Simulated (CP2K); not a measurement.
**Inner-shell spectrum of water tetramer**

Where do the core excitations of water tetramer lie (O K edge), and which settings decide that?

Method: linear-response TDDFT with core-valence separation, all-electron GAPW, in CP2K 2026.2.

This is a report of a sequence of runs, with most program output left out.

**1. Starting point**

Bond lengths: O1–H5 0.991 Å, O1–H6 0.972 Å, O2–H7 0.972 Å, O2–H8 0.991 Å, O3–H9 0.972 Å, O3–H10 0.991 Å, O4–H11 0.972 Å, O4–H12 0.991 Å. Angles: H5–O1–H6 100.0°, H7–O2–H8 100.1°, H9–O3–H10 100.1°, H11–O4–H12 100.1°.

**2. Geometry**

The start structure is a rough guess, built from the bonding pattern.

File run.inp:

```
&GLOBAL
  PROJECT mol
  RUN_TYPE GEO_OPT
  PRINT_LEVEL LOW
  PREFERRED_DIAG_LIBRARY SCALAPACK
&END GLOBAL
&MOTION
  &GEO_OPT
    OPTIMIZER BFGS
    MAX_ITER 160
    MAX_FORCE 1.0E-3
    RMS_FORCE 6.0E-4
    MAX_DR 2.0E-2
    RMS_DR 1.0E-2
  &END GEO_OPT
&END MOTION
&FORCE_EVAL
  &DFT
    BASIS_SET_FILE_NAME BASIS_MOLOPT_UZH
    POTENTIAL_FILE_NAME POTENTIAL_UZH
    CHARGE 0
    &MGRID
      CUTOFF 320
      REL_CUTOFF 40
    &END MGRID
    &SCF
      EPS_SCF 1.0E-6
      MAX_SCF 60
    &END SCF
    &XC
      &XC_FUNCTIONAL PBE
      &END XC_FUNCTIONAL
    &END XC
  &END DFT
  &SUBSYS
    &CELL
      ABC 12 12 12
      PERIODIC XYZ
    &END CELL
    &TOPOLOGY
      &CENTER_COORDINATES
      &END CENTER_COORDINATES
    &END TOPOLOGY
    &COORD
      O    -0.836600    0.888800   -1.480900
      O     1.269100    1.432400    0.143900
      O     0.886400   -0.929800    1.425700
      O    -1.318800   -1.391300   -0.088700
      H    -1.097100    0.051900   -1.018000
      H    -1.455600    0.868000   -2.230000
      H     1.539300    2.338700   -0.080400
      H     0.529900    1.306700   -0.504400
      H     1.662600   -1.038900    2.000400
      H     1.089500   -0.045700    1.026400
      H    -1.746300   -2.167800    0.310000
      H    -0.522300   -1.313000    0.496000
    &END COORD
    &KIND O
      BASIS_SET TZV2P-MOLOPT-PBE-GTH-q6
      POTENTIAL GTH-PBE-q6
    &END KIND
    &KIND H
      BASIS_SET TZV2P-MOLOPT-PBE-GTH-q1
      POTENTIAL GTH-PBE-q1
    &END KIND
  &END SUBSYS
&END FORCE_EVAL
```

Launch:

```
> OMP_NUM_THREADS=2 cp2k.psmp -i run.inp -o run.out
```

Elapsed: 4.9 min, on 2 threads of Arm Neoverse V2, shared host; peak memory 0.97 GiB; 9.1 min of CPU time.

The optimisation converged. Bond lengths (Å): O–H 0.970 to 1.004.

**3. O K edge, PBEh(45%), aug-cc-pVDZ**

These atoms are excited: O1 (bonded to 2 H, gives 1 H bond, takes 1), O2 (bonded to 2 H, gives 1 H bond, takes 1), O3 (bonded to 2 H, gives 1 H bond, takes 1) and O4 (bonded to 2 H, gives 1 H bond, takes 1).

File run.inp:

```
&GLOBAL
  PROJECT mol
  RUN_TYPE ENERGY
  PRINT_LEVEL LOW
  PREFERRED_DIAG_LIBRARY SCALAPACK
&END GLOBAL
&FORCE_EVAL
  &DFT
    BASIS_SET_FILE_NAME EMSL_BASIS_SETS
    POTENTIAL_FILE_NAME POTENTIAL
    AUTO_BASIS RI_XAS MEDIUM
    CHARGE 0
    &MGRID
      CUTOFF 300
      REL_CUTOFF 50
      NGRIDS 5
    &END MGRID
    &QS
      METHOD GAPW
    &END QS
    &POISSON
      PERIODIC NONE
      PSOLVER WAVELET
    &END POISSON
    &SCF
      SCF_GUESS ATOMIC
      EPS_SCF 1.0E-07
      MAX_SCF 60
    &END SCF
    &XC
      &XC_FUNCTIONAL
        &HYB_GGA_XC_PBEH
          _BETA 0.45
        &END HYB_GGA_XC_PBEH
      &END XC_FUNCTIONAL
      &HF
        FRACTION 0.45
        &MEMORY
          MAX_MEMORY 4800
        &END MEMORY
      &END HF
    &END XC
    &XAS_TDP
      &DONOR_STATES
        DEFINE_EXCITED BY_INDEX
        ATOM_LIST 1 2 3 4
        STATE_TYPES 1s 1s 1s 1s
        N_SEARCH 4
        LOCALIZE
      &END DONOR_STATES
      TAMM_DANCOFF T
      N_EXCITED 24
      GRID O 150 200
      &KERNEL
        RI_REGION 3
        &XC_FUNCTIONAL
          &HYB_GGA_XC_PBEH
            _BETA 0.45
          &END HYB_GGA_XC_PBEH
        &END XC_FUNCTIONAL
        &EXACT_EXCHANGE
          FRACTION 0.45
        &END EXACT_EXCHANGE
      &END KERNEL
    &END XAS_TDP
    &LOCALIZE
    &END LOCALIZE
  &END DFT
  &SUBSYS
    &CELL
      ABC 12 12 12
      PERIODIC NONE
    &END CELL
    &TOPOLOGY
      &CENTER_COORDINATES
      &END CENTER_COORDINATES
    &END TOPOLOGY
    &COORD
      O    -0.885158    0.823892   -1.482626
      O     1.243062    1.442932    0.113126
      O     0.892667   -0.867605    1.451070
      O    -1.246044   -1.404340   -0.060911
      H    -1.120455   -0.036728   -1.023126
      H    -0.742608    0.591859   -2.413907
      H     1.069826    2.298155    0.537917
      H     0.498578    1.320021   -0.546390
      H     1.681513   -1.413408    1.306900
      H     1.112031    0.024398    1.049153
      H    -2.033793   -1.471817    0.501312
      H    -0.469620   -1.307358    0.567482
    &END COORD
    &KIND O
      BASIS_SET aug-cc-pVDZ
      POTENTIAL ALL
    &END KIND
    &KIND H
      BASIS_SET aug-cc-pVDZ
      POTENTIAL ALL
    &END KIND
  &END SUBSYS
&END FORCE_EVAL
```

Elapsed: 42 s, on 2 threads; peak memory 1.4 GiB.

164 basis functions. The leading line of an atom is its first one with 35 % of the strongest within 2.5 eV of its lowest line over the strength cut. The first lines with a strength over 0.0015, states within 0.01 eV together:

```
                                       atom  energy (eV)  states  strength, one atom
O1 (bonded to 2 H, gives 1 H bond, takes 1)       529.95       1              0.0137
                                                  531.46       1              0.0077
                                                  531.82       1              0.0059
                                                  532.25       1              0.0034
                                                  532.91       1              0.0033
                                                  533.08       1              0.0072
                                                  533.20       1              0.0028
O2 (bonded to 2 H, gives 1 H bond, takes 1)       530.05       1              0.0139
                                                  531.62       1              0.0082
                                                  531.99       1              0.0066
                                                  532.42       1              0.0036
                                                  533.06       1              0.0031
                                                  533.22       1              0.0074
                                                  533.32       1              0.0040
O3 (bonded to 2 H, gives 1 H bond, takes 1)       530.04       1              0.0140
                                                  531.60       1              0.0081
                                                  531.95       1              0.0061
                                                  532.39       1              0.0036
                                                  533.03       1              0.0033
                                                  533.19       1              0.0064
                                                  533.33       1              0.0031
O4 (bonded to 2 H, gives 1 H bond, takes 1)       530.00       1              0.0140
                                                  531.54       1              0.0077
                                                  531.91       1              0.0057
                                                  532.32       1              0.0034
                                                  532.99       1              0.0034
                                                  533.15       1              0.0068
                                                  533.28       1              0.0029
```

On this uncorrected scale the thresholds (GW2X ionisation energy less its shift, from the run below) lie at O1 532.9, O2 533.1, O3 533.1 and O4 533.0 eV; lines above them are discretised continuum.

Broadened with Gaussians of full width 0.5 eV, alike atoms added (oscillator strength per eV; rows of zeros left out):

| E (eV) | sum | O1 | O2 | O3 |
| --- | --- | --- | --- | --- |
| 529.50 | 0.006 | 0.003 | 0.001 | 0.001 |
| 529.75 | 0.050 | 0.017 | 0.009 | 0.010 |
| 530.00 | 0.102 | 0.025 | 0.025 | 0.026 |
| 530.25 | 0.056 | 0.009 | 0.017 | 0.016 |
| 530.50 | 0.008 | 0.001 | 0.003 | 0.003 |
| 531.00 | 0.003 | 0.001 | 0.000 | 0.000 |
| 531.25 | 0.023 | 0.009 | 0.003 | 0.004 |
| 531.50 | 0.063 | 0.018 | 0.014 | 0.015 |
| 531.75 | 0.072 | 0.017 | 0.019 | 0.019 |
| 532.00 | 0.056 | 0.011 | 0.016 | 0.015 |
| 532.25 | 0.038 | 0.008 | 0.011 | 0.010 |
| 532.50 | 0.024 | 0.005 | 0.007 | 0.007 |
| 532.75 | 0.028 | 0.010 | 0.005 | 0.006 |
| 533.00 | 0.073 | 0.022 | 0.016 | 0.016 |
| 533.25 | 0.088 | 0.019 | 0.025 | 0.022 |
| 533.50 | 0.062 | 0.014 | 0.017 | 0.016 |
| 533.75 | 0.070 | 0.018 | 0.017 | 0.018 |
| 534.00 | 0.068 | 0.015 | 0.019 | 0.019 |
| 534.25 | 0.063 | 0.014 | 0.019 | 0.017 |
| 534.50 | 0.110 | 0.028 | 0.030 | 0.027 |
| 534.75 | 0.093 | 0.025 | 0.022 | 0.021 |
| 535.00 | 0.062 | 0.016 | 0.014 | 0.015 |
| 535.25 | 0.059 | 0.013 | 0.015 | 0.015 |
| 535.50 | 0.057 | 0.015 | 0.014 | 0.014 |
| 535.75 | 0.060 | 0.017 | 0.013 | 0.015 |
| 536.00 | 0.078 | 0.023 | 0.016 | 0.019 |
| 536.25 | 0.075 | 0.018 | 0.019 | 0.020 |
| 536.50 | 0.039 | 0.007 | 0.011 | 0.011 |
| 536.75 | 0.020 | 0.005 | 0.005 | 0.005 |
| 537.00 | 0.024 | 0.007 | 0.005 | 0.006 |
| 537.25 | 0.030 | 0.006 | 0.007 | 0.008 |

**4. GW2X correction, O K edge**

Changed: GW2X switched on. The orbitals of the earlier run with this functional and basis are copied in, so most of the SCF is skipped.

run.inp: that of step 3 with these lines changed.

```diff
@@ -25,3 +25,3 @@
     &SCF
-      SCF_GUESS ATOMIC
+      SCF_GUESS RESTART
       EPS_SCF 1.0E-07
@@ -64,2 +64,4 @@
       &END KERNEL
+      &GW2X
+      &END GW2X
     &END XAS_TDP
```

Wall time 20 s (2 threads); peak memory 1.5 GiB; 36 s of CPU time.

The closing ENERGY line (-304.177 Ha) differs from the SCF total energy (-305.489 Ha); it is printed after the GW2X step and isn't used here.

Against PBEh(45%) in aug-cc-pVDZ, the leading lines move by +5.73 eV (O1, to 535.68), +5.76 eV (O2, to 535.81), +5.75 eV (O3, to 535.79) and +5.74 eV (O4, to 535.74).

```
atom  GW2X shift (eV)  core ionisation energy (eV)  leading line (eV)  term value (eV)
  O1             5.73                       538.66             535.68             2.98
  O2             5.76                       538.86             535.81             3.05
  O3             5.75                       538.82             535.79             3.03
  O4             5.74                       538.74             535.74             3.00
```

**5. Another functional, O K edge**

Changed: functional from PBEh(45%) to PBEh(60%).

run.inp: that of step 3 with these lines changed.

```diff
@@ -32,3 +32,3 @@
         &HYB_GGA_XC_PBEH
-          _BETA 0.45
+          _BETA 0.60
         &END HYB_GGA_XC_PBEH
@@ -36,3 +36,3 @@
       &HF
-        FRACTION 0.45
+        FRACTION 0.6
         &MEMORY
@@ -57,3 +57,3 @@
           &HYB_GGA_XC_PBEH
-            _BETA 0.45
+            _BETA 0.60
           &END HYB_GGA_XC_PBEH
@@ -61,3 +61,3 @@
         &EXACT_EXCHANGE
-          FRACTION 0.45
+          FRACTION 0.6
         &END EXACT_EXCHANGE
```

Elapsed: 42 s, on 2 threads; peak memory 1.4 GiB; 77 s of CPU time.

Against PBEh(45%) in aug-cc-pVDZ, the leading lines move by +6.19 eV (O1, to 536.14), +6.19 eV (O2, to 536.24), +6.19 eV (O3, to 536.23) and +6.19 eV (O4, to 536.19); the strength of O1's goes from 0.0137 to 0.0223. The next line of O1 over the strength cut lies 2.15 eV higher, against 1.51.

**6. Another basis, O K edge**

Changed: basis from aug-cc-pVDZ to pc-1.

run.inp: that of step 3 with these lines changed.

```diff
@@ -92,3 +92,3 @@
     &KIND O
-      BASIS_SET aug-cc-pVDZ
+      BASIS_SET pc-1
       POTENTIAL ALL
@@ -96,3 +96,3 @@
     &KIND H
-      BASIS_SET aug-cc-pVDZ
+      BASIS_SET pc-1
       POTENTIAL ALL
```

The job ended after 21 s (2 threads; peak memory 1.1 GiB; 36 s of CPU time).

Against PBEh(45%) in aug-cc-pVDZ, the leading lines move by -0.29 eV (O1, to 529.66), -0.30 eV (O2, to 529.75), -0.29 eV (O3, to 529.75) and -0.29 eV (O4, to 529.71); the strength of O1's goes from 0.0137 to 0.0198. The next line of O1 over the strength cut lies 2.16 eV higher, against 1.51.

```csv
atom,energy (eV),states,"strength, one atom"
"O1 (bonded to 2 H, gives 1 H bond, takes 1)",529.66,1,0.0198
,531.82,1,0.0155
,532.58,1,0.0107
,533.61,1,0.0034
"O2 (bonded to 2 H, gives 1 H bond, takes 1)",529.75,1,0.0197
,531.95,1,0.0185
,532.74,1,0.0118
,533.77,1,0.0044
"O3 (bonded to 2 H, gives 1 H bond, takes 1)",529.75,1,0.0201
,531.94,1,0.0176
,532.73,1,0.0106
,533.79,1,0.0040
"O4 (bonded to 2 H, gives 1 H bond, takes 1)",529.71,1,0.0201
,531.90,1,0.0160
,532.70,1,0.0102
,533.68,1,0.0034
```

**7. The O K edge level by level**

```
           level  exact exchange (%)  O1 (eV)  O2 (eV)  O3 (eV)  O4 (eV)
       PBEh(45%)                  45   529.95   530.05   530.04   530.00
       PBEh(60%)                  60   536.14   536.24   536.23   536.19
PBEh(45%) + GW2X                  45   535.68   535.81   535.79   535.74
```

Leading lines.

**8. Summary of results**

| Item | Value |
| --- | --- |
| O 1s ionisation energy, PBEh(45%) + GW2X | O1 538.66, O2 538.86, O3 538.82 and O4 538.74 eV |
| O K edge, leading lines, PBEh(45%) + GW2X | O1 535.68 eV, O2 535.81 eV, O3 535.79 eV and O4 535.74 eV |

**Reading.** At the O K edge the leading line of O1 moves from 530.0 eV (PBEh(45%)) to 536.1 eV (PBEh(60%)); with GW2X it lies at 535.7 eV (PBEh(45%)). At PBEh(45%) + GW2X the leading lines run from O1 (bonded to 2 H, gives 1 H bond, takes 1) to O2 (bonded to 2 H, gives 1 H bond, takes 1) over 0.13 eV. Lines are vertical, at one geometry, with no vibrational structure. GW2X ionisation energies and lines can be off by 1 to 2 eV either way, and a good line position may hide errors that cancel. These values hold no scalar relativity, about 0.4 eV for O 1s. Rydberg lines, and the discretised continuum above threshold, depend on the basis and the box. This is one low-energy arrangement of the cluster, relaxed without a dispersion correction; others exist.

[Logs are printed without paths, hosts, clocks, repeated set-up lines and the standing remarks that a program may print on its own settings, such as how far it seeks lower states.]

[Hosts, paths, dates, database ids (printed as entryN), source tags and the programs' standing remarks are cut or masked in the printed files.]
